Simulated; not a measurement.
# Simulated STM of Pt(100)-(3x1) missing row, part 2 of 3

Aim: Tersoff-Hamann images and vacuum spectra of Pt(100)-(3x1) missing row.

Plane-wave DFT, PBE-D3(BJ), built-in PAW (the session's first sound run).

So far. Step 2 (Relaxation): The work function of the upper face is 5.44 eV.

### Step 3. Images and spectra

This step: plane-wave DFT, PBE-D3(BJ), built-in PAW; Tersoff-Hamann images.

In the Tersoff-Hamann model the current follows the density of the states between the Fermi level and the bias, at the tip's place. That density is a faint tail, so the mesh is dense, empty bands are added and converged tightly, and narrow windows give the spectrum.

input.yaml reads:

```yaml
crystal:
  lattice:
    - [8.3155757468, 0.0, 0.0]
    - [0.0, 2.7718585823, 0.0]
    - [0.0, 0.0, 22.88]
  atoms:
    - { symbol: Pt, position: [0.1666666667, 0.5, 0.3715034965] }
    - { symbol: Pt, position: [0.5000000017, 0.5, 0.3715034965] }
    - { symbol: Pt, position: [0.8333333317, 0.5, 0.3715034965] }
    - { symbol: Pt, position: [1.7e-09, 0.0, 0.4571678322] }
    - { symbol: Pt, position: [0.3333333317, 0.0, 0.4571678322] }
    - { symbol: Pt, position: [0.6666666667, 0.0, 0.4571678322] }
    - { symbol: Pt, position: [0.1666666667, 0.5, 0.5388586919] }
    - { symbol: Pt, position: [0.5103709673, 0.5, 0.5468100141] }
    - { symbol: Pt, position: [0.8229623661, 0.5, 0.5468100141] }
    - { symbol: Pt, position: [0.0045044201, 0.0, 0.6226763115] }
    - { symbol: Pt, position: [0.3288289133, 0.0, 0.6226763115] }
kpoints:
  mp_grid: { grid: [8, 22, 1] }
hamiltonian:
  xc: pbe
  dispersion: d3bj
scf:
  occupations: { method: fermi_dirac, width: 0.05 }
  convergence: { dr2_threshold: 1.0e-09 }
  n_extra_bands: 23
efield:
  axis: 3
  dipole_correction: true
  ramp_position: 0.97
  ramp_width: 0.06
output:
  band_densities:
    - { e_range: [-0.2, 0] }
    - { e_range: [-0.7, 0] }
    - { e_range: [-1.5, 0] }
    - { e_range: [0, 0.2] }
    - { e_range: [0, 0.7] }
    - { e_range: [0, 1.5] }
    - { e_range: [-2.0, -1.8] }
    - { e_range: [-1.8, -1.6] }
    - { e_range: [-1.6, -1.4] }
    - { e_range: [-1.4, -1.2] }
    - { e_range: [-1.2, -1.0] }
    - { e_range: [-1.0, -0.8] }
    - { e_range: [-0.8, -0.6] }
    - { e_range: [-0.6, -0.4] }
    - { e_range: [-0.4, -0.2] }
    - { e_range: [0.2, 0.4] }
    - { e_range: [0.4, 0.6] }
    - { e_range: [0.6, 0.8] }
    - { e_range: [0.8, 1.0] }
    - { e_range: [1.0, 1.2] }
    - { e_range: [1.2, 1.4] }
    - { e_range: [1.4, 1.6] }
    - { e_range: [1.6, 1.8] }
    - { e_range: [1.8, 2.0] }
  band_residual_tolerance: 0.0001
  dos: { projected: true, e_range: [-5, 4] }
  write_potential: true
  write_density: true
  volumetric_format: npy
```

Run with:

```sh
> dft run input.yaml --threads 4 --pin off --max-ram 6144MiB --backend cpu --events-out ev --progress --plain --runs-dir out
```

Numbers of over 12 decimals in the logs are rounded to 6 here.

Log:

```text
[...]
Crystal: 11 atoms, lattice volume = 527.375 Å³
Basis set: ecut = 420 eV, 10335 PW (Γ)
Bands: 122, of which v1, the nominal top of the filled ones, is band 99 counted from 1 (98 counted from 0)
Symmetry: 4 space group operations
[...]
k-points: 60 of 176
[...]
SCF iter   1: F=—  HF=-137753.596054 eV  |F-HF|=—  |Δ(HF+E_count)|=         —  Δρ=8.74e-3  dr2=2.94e0  ethr=1.77e-3  p=0.003 e·Å  D=9.13e-4 V/Å  ΔV_dip=-0.02 eV  dr2_dipole=8.33e-1  V_vac-E_F(+/−)=5.16/5.19 eV  ⟨swp⟩=8.1  Hψ=31265  notcnv=0  defer=376
[...]
SCF iter  14: F=-137753.517602 eV  HF=-137753.517602 eV  |F-HF|=2.33e-10  |Δ(HF+E_count)|=   4.69e-9  Δρ=1.67e-7  dr2=3.99e-10  ethr=1.00e-12  p=0.030 e·Å  D=1.04e-2 V/Å  ΔV_dip=-0.24 eV  dr2_dipole=7.75e-12  V_vac-E_F(+/−)=5.44/5.68 eV  ⟨swp⟩=18.8  Hψ=32822  notcnv=0
SCF 1 converged in 14 iterations: F = -137753.517602 eV  dr2 = 3.99e-10
[...]
SCF converged after 14 iterations
Free energy (F): -137753.517602 eV
[...]
Internal energy: -137753.355489 eV  (E = F + TS)
E sigma→0 (E₀):  -137753.436546 eV
Entropy (-TS):   -0.162112 eV (-14.737 meV/atom)
Fermi energy:    3.511907 eV
Dipole field:    D = 0.010394 V/Å  (p = 0.030292 e·Å, saw-weighted, corrected)
Work function:   Φ+ = 5.4384 eV   Φ− = 5.6762 eV
[...]
--- Band table (eV; the first three rows and the last of 60) ---
  k-point 0: bands = [... 95 lower, 2.9333, 3.0457, 3.1915, 3.3106, 3.4559, 3.5426, 3.5591, 3.6499, ... 19 higher]
  k-point 1: bands = [... 95 lower, 2.9710, 3.0608, 3.1350, 3.3212, 3.3473, 3.4853, 3.4995, 3.6121, ... 19 higher]
  k-point 2: bands = [... 95 lower, 3.0108, 3.0455, 3.0468, 3.3048, 3.3543, 3.4280, 3.4441, 3.4999, ... 19 higher]
  k-point 59: bands = [... 95 lower, 3.8317, 4.0420, 4.1236, 4.6045, 5.7152, 5.8288, 5.8470, 5.9882, ... 19 higher]
--- Band densities, each state counted as filled ---
  window                                       electrons  max residual (eV)  cut levels
  e_range: [-0.2, 0]                            3.829545             3.9e-6           0
  e_range: [-0.7, 0]                           13.590909             3.9e-6           0
  e_range: [-1.5, 0]                           28.875000             3.9e-6           0
  e_range: [0, 0.2]                             4.045455             1.5e-5           0
  e_range: [0, 0.7]                             8.238636             4.8e-5           0
  e_range: [0, 1.5]                            11.011364             4.8e-5           0
  e_range: [-2, -1.8]                           3.329545             2.6e-6           0
  e_range: [-1.8, -1.6]                         3.943182             2.6e-6           0
  e_range: [-1.6, -1.4]                         2.795455             2.6e-6           0
  e_range: [-1.4, -1.2]                         4.250000             2.6e-6           0
  e_range: [-1.2, -1]                           4.068182             2.6e-6           0
  e_range: [-1, -0.8]                           3.340909             2.4e-6           0
  e_range: [-0.8, -0.6]                         4.352273             2.3e-6           0
  e_range: [-0.6, -0.4]                         4.250000             2.2e-6           0
  e_range: [-0.4, -0.2]                         3.397727             2.6e-6           0
  e_range: [0.2, 0.4]                           2.409091             1.6e-5           0
  e_range: [0.4, 0.6]                           1.272727             4.8e-5           0
  e_range: [0.6, 0.8]                           0.897727             4.8e-5           0
  e_range: [0.8, 1]                             0.670455             4.3e-5           0
  e_range: [1, 1.2]                             0.693182             3.1e-5           0
  e_range: [1.2, 1.4]                           0.772727             2.3e-5           0
  e_range: [1.4, 1.6]                           0.590909             1.7e-5           0
  e_range: [1.6, 1.8]                           0.727273             4.5e-5           0
  e_range: [1.8, 2]                             0.772727             3.1e-5           0
```

It took 94 s on 4 threads of AMD EPYC 9R14 (Zen 4), shared host; peak memory 4.2 GiB.

Numbers from this step:

```
energy at zero smearing        : -137753.4365 eV
work function, upper face      : 5.438 eV
work function, lower face      : 5.676 eV
dipole along the normal        : 0.03029 e·Å
decay constant at -0.2 V       : 1.261 Å⁻¹
decay constant at -0.7 V       : 1.311 Å⁻¹
decay constant at -1.5 V       : 1.348 Å⁻¹
decay constant at +0.2 V       : 1.249 Å⁻¹
decay constant at +0.7 V       : 1.219 Å⁻¹
decay constant at +1.5 V       : 1.149 Å⁻¹
step between the vacuum levels : -0.2378 eV
```

Tip height over the top atom over a1 and a2. Constant current at the density 1.574e-05 e/Å^3, sample bias +0.2 V.

Ten even steps from '0' (2.85 Å) to '9' (3.66 Å):
```
999888889999998764210124678999
999888889999998764210124678999
999888889999998764210124678999
999888889999998764210124678999
999888889999998764200024678999
999888889999998754200024578999
999888889999998754200024578999
998888888999988754200024578899
998887888999988754200024578899
998887888999988754200024578899
998887888999988754200024578899
998888888999988754200024578899
999888889999998754200024578999
999888889999998754200024578999
999888889999998764200024678999
999888889999998764210124678999
999888889999998764210124678999
999888889999998764210124678999
999888889999998764210124678999
999888889999998764210124678999
```
Columns: a1 from 0 to 0.967; rows upwards: a2 from 0 to 0.95.

Tip height over the top atom over a1 and a2. Constant current at the density 4.551e-05 e/Å^3, sample bias +0.7 V.

Ten even steps from '0' (2.74 Å) to '9' (3.67 Å):
```
999999999999988754210124578899
999999999999988754210124578899
999999999999988754210124578899
999999999999988654210124568899
999999999999987654200024567899
999999999999987653200023567899
999999999999987653200023567899
999999999999987653200023567899
999999999999987653200023567899
999999999999987653200023567899
999999999999987653200023567899
999999999999987653200023567899
999999999999987653200023567899
999999999999987653200023567899
999999999999987654200024567899
999999999999988654210124568899
999999999999988754210124578899
999999999999988754210124578899
999999999999988754210124578899
999999999999988754210124578899
```
Columns: a1 from 0 to 0.967; rows upwards: a2 from 0 to 0.95.

Tip height over the top atom over a1 and a2. Constant current at the density 1.185e-04 e/Å^3, sample bias +1.5 V.

Values in Å, 12 rows by 16 columns, each cell a mean:
```
3.68 3.67 3.65 3.65 3.67 3.67 3.63 3.52 3.33 3.08 2.85 2.87 3.12 3.36 3.54 3.64
3.67 3.66 3.64 3.64 3.66 3.67 3.62 3.52 3.33 3.07 2.84 2.86 3.11 3.36 3.53 3.63
3.66 3.65 3.63 3.63 3.65 3.66 3.62 3.51 3.32 3.06 2.83 2.85 3.10 3.35 3.52 3.62
3.65 3.64 3.62 3.62 3.64 3.65 3.61 3.50 3.30 3.05 2.82 2.84 3.09 3.33 3.51 3.61
3.64 3.63 3.61 3.61 3.64 3.64 3.60 3.49 3.30 3.04 2.81 2.83 3.08 3.33 3.50 3.61
3.64 3.63 3.61 3.61 3.63 3.64 3.60 3.49 3.29 3.03 2.80 2.83 3.07 3.32 3.50 3.60
3.64 3.63 3.61 3.61 3.63 3.64 3.60 3.49 3.29 3.03 2.80 2.83 3.07 3.32 3.50 3.61
3.65 3.64 3.62 3.62 3.64 3.65 3.60 3.49 3.30 3.04 2.81 2.84 3.08 3.33 3.51 3.61
3.66 3.65 3.63 3.63 3.65 3.65 3.61 3.50 3.31 3.05 2.82 2.85 3.09 3.34 3.52 3.62
3.67 3.66 3.64 3.64 3.66 3.66 3.62 3.51 3.32 3.07 2.84 2.86 3.10 3.35 3.53 3.63
3.67 3.66 3.65 3.65 3.67 3.67 3.63 3.52 3.33 3.07 2.84 2.87 3.11 3.36 3.54 3.64
3.68 3.67 3.65 3.65 3.67 3.67 3.63 3.53 3.33 3.08 2.85 2.87 3.12 3.36 3.54 3.64
```
Columns: a1 from 0 to 0.967; rows upwards: a2 from 0 to 0.95.

Tip height over the top atom over a1 and a2. Constant current at the density 4.167e-05 e/Å^3, sample bias -0.7 V.

Values in Å, 12 rows by 16 columns, each cell a mean:
```
3.69 3.68 3.66 3.66 3.68 3.68 3.63 3.52 3.32 3.07 2.84 2.86 3.10 3.35 3.53 3.64
3.68 3.67 3.65 3.65 3.67 3.67 3.62 3.51 3.31 3.05 2.82 2.85 3.09 3.34 3.52 3.63
3.66 3.66 3.63 3.64 3.66 3.66 3.61 3.49 3.30 3.04 2.81 2.83 3.08 3.33 3.51 3.62
3.64 3.64 3.61 3.62 3.64 3.64 3.59 3.47 3.27 3.01 2.78 2.81 3.05 3.30 3.49 3.60
3.63 3.62 3.60 3.60 3.62 3.63 3.58 3.46 3.26 3.00 2.76 2.79 3.04 3.29 3.48 3.59
3.62 3.61 3.59 3.60 3.62 3.62 3.57 3.45 3.25 2.99 2.76 2.78 3.03 3.28 3.47 3.58
3.63 3.62 3.60 3.60 3.62 3.62 3.57 3.46 3.25 2.99 2.76 2.78 3.03 3.29 3.47 3.58
3.64 3.63 3.61 3.61 3.63 3.63 3.58 3.47 3.27 3.01 2.78 2.80 3.05 3.30 3.48 3.59
3.65 3.65 3.63 3.63 3.65 3.65 3.60 3.48 3.29 3.03 2.80 2.82 3.07 3.32 3.50 3.61
3.67 3.67 3.64 3.65 3.67 3.67 3.62 3.50 3.31 3.05 2.82 2.84 3.09 3.34 3.52 3.63
3.68 3.68 3.66 3.66 3.68 3.68 3.63 3.51 3.32 3.06 2.83 2.86 3.10 3.35 3.53 3.64
3.69 3.68 3.66 3.67 3.69 3.69 3.63 3.52 3.32 3.07 2.84 2.87 3.11 3.35 3.54 3.64
```
Columns: a1 from 0 to 0.967; rows upwards: a2 from 0 to 0.95.

Density over a1 and a2. Constant height 3.5 Å over the top atom, sample bias -1.5 V.

Ten even steps from '0' (0.15 × 1e-4 e/Å³) to '9' (1.52 × 1e-4 e/Å³):
```
999999999998764321000001234678
999999999998764321000001234678
999999999998754311000001134578
999988899998754311000001134578
899888889988654211000001124568
888888888887654211000001124567
888888888887654210000000124567
888888888887653210000000123567
888887888887653210000000123567
888877788887653210000000123567
888887888887653210000000123567
888888888887653210000000123567
888888888887654210000000124567
888888888887654211000001124567
899888889988654211000001124568
999988899998754311000001134578
999999999998754311000001134578
999999999998764321000001234678
999999999998764321000001234678
999999999998764321000001234678
```
Columns: a1 from 0 to 0.967; rows upwards: a2 from 0 to 0.95.

Table of local density of states 4 A over the top atom by energy, zero at the Fermi level; values in e/(Å³ eV):

```
energy (eV)  mean over the cell  over Pt (atom 10)
      -1.90              2.3e-6             3.1e-6
      -1.70              3.8e-6             5.4e-6
      -1.50              5.0e-6             7.3e-6
      -1.30              2.0e-5             3.1e-5
      -1.10              1.2e-5             1.8e-5
      -0.90              1.6e-5             2.5e-5
      -0.70              1.6e-5             2.5e-5
      -0.50              1.5e-5             2.4e-5
      -0.30              1.4e-5             2.2e-5
      -0.10              1.9e-5             2.9e-5
       0.10              2.3e-5             3.2e-5
       0.30              1.3e-5             2.0e-5
       0.50              2.5e-5             3.7e-5
       0.70              2.4e-5             3.4e-5
       0.90              1.7e-5             2.5e-5
       1.10              2.8e-5             4.1e-5
       1.30              4.7e-5             6.5e-5
       1.50              4.1e-5             5.8e-5
       1.70              6.4e-5             8.8e-5
       1.90              4.7e-5             6.8e-5
```

States from -1.5 to 0 eV. The planar mean of the window's density by height over the top atom:

| height over the top atom (Å) | planar mean of the window's density (e/Å³) |
| --- | --- |
| 1.50 | 0.0175 |
| 1.75 | 0.00926 |
| 2.00 | 0.00479 |
| 2.25 | 0.00247 |
| 2.50 | 0.00127 |
| 2.75 | 6.6e-4 |
| 3.00 | 3.4e-4 |
| 3.25 | 1.7e-4 |
| 3.50 | 8.9e-5 |
| 3.75 | 4.5e-5 |
| 4.00 | 2.3e-5 |
| 4.25 | 1.2e-5 |
| 4.50 | 6.0e-6 |
| 4.75 | 3.0e-6 |
| 5.00 | 1.5e-6 |
| 5.25 | 7.9e-7 |
| 5.50 | 4.0e-7 |
| 5.75 | 2.0e-7 |
| 6.00 | 1.0e-7 |
| 6.25 | 5.4e-8 |
| 6.50 | 2.8e-8 |
| 6.75 | 1.4e-8 |
| 7.00 | 7.4e-9 |

Projected DOS per atom over height of the atomic layer and energy from the Fermi level. Layers: Pt3 Pt3 Pt3 Pt2 from below.

Values in states/eV, 22 rows by 4 columns, each cell a mean:
```
0.15 0.19 0.20 0.16
0.16 0.17 0.19 0.16
0.17 0.19 0.22 0.17
0.18 0.21 0.20 0.20
0.20 0.25 0.23 0.22
0.24 0.27 0.23 0.27
0.27 0.26 0.25 0.32
0.37 0.26 0.26 0.35
0.56 0.52 0.62 0.75
1.72 1.77 1.68 1.56
1.72 1.57 1.56 1.74
2.32 1.39 1.34 2.42
2.26 1.34 1.37 2.32
1.84 1.05 1.59 1.69
2.02 1.26 1.29 1.78
2.31 1.19 1.15 1.99
1.61 1.15 1.21 1.97
1.75 1.51 1.51 1.70
1.39 1.54 1.88 1.44
1.25 1.38 1.77 1.26
1.19 1.44 1.58 1.48
0.92 1.22 1.01 1.09
```
Columns: height of the atomic layer (Å) from 8.5 to 14.2 (not evenly spaced); rows upwards: energy from the Fermi level (eV) from -4.97 to 3.92.

Band density in the ca plane at fractional y = 0.500, with atoms of Pt within 0.2 Å of it.

Ten steps, logarithmic in the rise over the least value, from '0' (0.00 Å⁻³) to '9' (0.15 Å⁻³), each cell a mean:
```
00000000001233332112211245531112221100000000
00000000012356776311110368874211211000000000
00000000012468888520001589996311111000000000
00000000012478898620002689997311100000000000
00000000012467888520102699986310000000000000
00000000012346676311211578975210000000000000
00000000001233333112221245543100000000000000
00000000001223333112221234432100000000000000
00000000012345665311211478874210000000000000
00000000012467888510102699986310000000000000
00000000012478898620002689986311000000000000
00000000012468988520001589996311111000000000
00000000012357776311110378874211211000000000
00000000001234443111111245542112221100000000
00000000001223222112221123311122221100000000
00000000012345555212211245531122221100000000
00000000012468888511112577753112221100000000
00000000013579999630014788874111111000000000
00000000013579999630014789874111111000000000
00000000012478888520113677763112221100000000
00000000012356665311211356531122221100000000
00000000001223222112221123211122221100000000
```
Columns run along c (16.0 Å, from fractional 0.14 to 0.84 of the cell), rows up along a (8.3 Å). Atoms in or near the plane, at fractional coordinates: Pt at (0.37, 0.17), Pt at (0.37, 0.50), Pt at (0.37, 0.83), Pt at (0.54, 0.17), Pt at (0.55, 0.51), Pt at (0.55, 0.82).

Band density in the ca plane at fractional y = 0.500, with atoms of Pt within 0.2 Å of it.

Ten steps, logarithmic in the rise over the least value, from '0' (0.00 Å⁻³) to '9' (0.52 Å⁻³), each cell a mean:
```
00000000001233443112221134431122322100000000
00000000012456776411211367764222221100000000
00000000012578898630002688986322211000000000
00000000013579999730003799997421110000000000
00000000012578888620112689997421000000000000
00000000012356765311211478775321000000000000
00000000001234332112221244433210000000000000
00000000001233332112221134333210000000000000
00000000012356665311211468765311000000000000
00000000012468888521112689987421000000000000
00000000013579999730003799997421110000000000
00000000013578999630002689986322211000000000
00000000012457777411211467874222221100000000
00000000001234443212221134542122322100000000
00000000001233322112221122221223332100000000
00000000012345554212211245532122322100000000
00000000013568888521112577763222221100000000
00000000013689999741014788875211111000000000
00000000013689999741014788885211111000000000
00000000013578888621113677763212221100000000
00000000012355555311211345542122322100000000
00000000001233322112221122221223332100000000
```
Columns run along c (16.0 Å, from fractional 0.14 to 0.84 of the cell), rows up along a (8.3 Å). Atoms in or near the plane, at fractional coordinates: Pt at (0.37, 0.17), Pt at (0.37, 0.50), Pt at (0.37, 0.83), Pt at (0.54, 0.17), Pt at (0.55, 0.51), Pt at (0.55, 0.82).

Band density in the ca plane at fractional y = 0.500, with atoms of Pt within 0.2 Å of it.

Values in units of 1e-1 Å⁻³, 12 rows by 16 columns, each cell a mean:
```
0.0 0.0 0.0 0.1 1.1 1.9 0.4 0.2 0.3 1.3 0.3 0.4 0.3 0.0 0.0 0.0
0.0 0.0 0.0 0.2 4.3 8.8 2.7 0.1 2.6 6.6 1.9 0.2 0.1 0.0 0.0 0.0
0.0 0.0 0.0 0.2 3.1 6.6 1.9 0.1 2.0 6.3 2.5 0.1 0.0 0.0 0.0 0.0
0.0 0.0 0.0 0.1 0.6 0.9 0.2 0.3 0.3 1.0 0.5 0.1 0.0 0.0 0.0 0.0
0.0 0.0 0.0 0.1 1.0 1.9 0.4 0.2 0.6 2.2 0.8 0.1 0.0 0.0 0.0 0.0
0.0 0.0 0.0 0.2 4.1 8.8 2.8 0.1 2.7 7.5 2.8 0.1 0.0 0.0 0.0 0.0
0.0 0.0 0.0 0.2 3.3 6.5 1.8 0.1 1.7 4.9 1.2 0.3 0.2 0.0 0.0 0.0
0.0 0.0 0.0 0.1 0.7 1.0 0.2 0.3 0.2 0.6 0.2 0.5 0.3 0.0 0.0 0.0
0.0 0.0 0.0 0.1 1.1 1.9 0.4 0.2 0.6 1.7 0.3 0.4 0.3 0.0 0.0 0.0
0.0 0.0 0.0 0.2 4.5 9.2 2.9 0.1 3.1 5.7 1.0 0.2 0.2 0.0 0.0 0.0
0.0 0.0 0.0 0.2 3.4 6.8 2.0 0.1 2.1 4.5 0.7 0.3 0.2 0.0 0.0 0.0
0.0 0.0 0.0 0.1 0.7 1.0 0.2 0.3 0.3 0.8 0.2 0.5 0.3 0.0 0.0 0.0
```
Columns run along c (16.0 Å, from fractional 0.14 to 0.84 of the cell), rows up along a (8.3 Å). Atoms in or near the plane, at fractional coordinates: Pt at (0.37, 0.17), Pt at (0.37, 0.50), Pt at (0.37, 0.83), Pt at (0.54, 0.17), Pt at (0.55, 0.51), Pt at (0.55, 0.82).

By hand: a state at energy E under a flat barrier decays with κ = 0.512 √(barrier in eV) Å⁻¹. For the window at +0.2 V the mean barrier is 5.44 − (+0.10) = 5.34 eV, so κ = 1.18 Å⁻¹ for states at the zone centre; the fit gives 1.25 Å⁻¹. It is larger, as for states with momentum along the surface, which decay faster.

Over the biases and setpoints the corrugation runs from 0.82 to 1.1 Å.

(Continued in part 3 of 3.)

[Logs are printed without paths, hosts, clocks, repeated set-up lines and the standing remarks that a program may print on its own settings, such as how far it seeks lower states.]

[Hosts, paths, dates, database ids (printed as entryN), source tags and the programs' standing remarks are cut or masked in the printed files.]
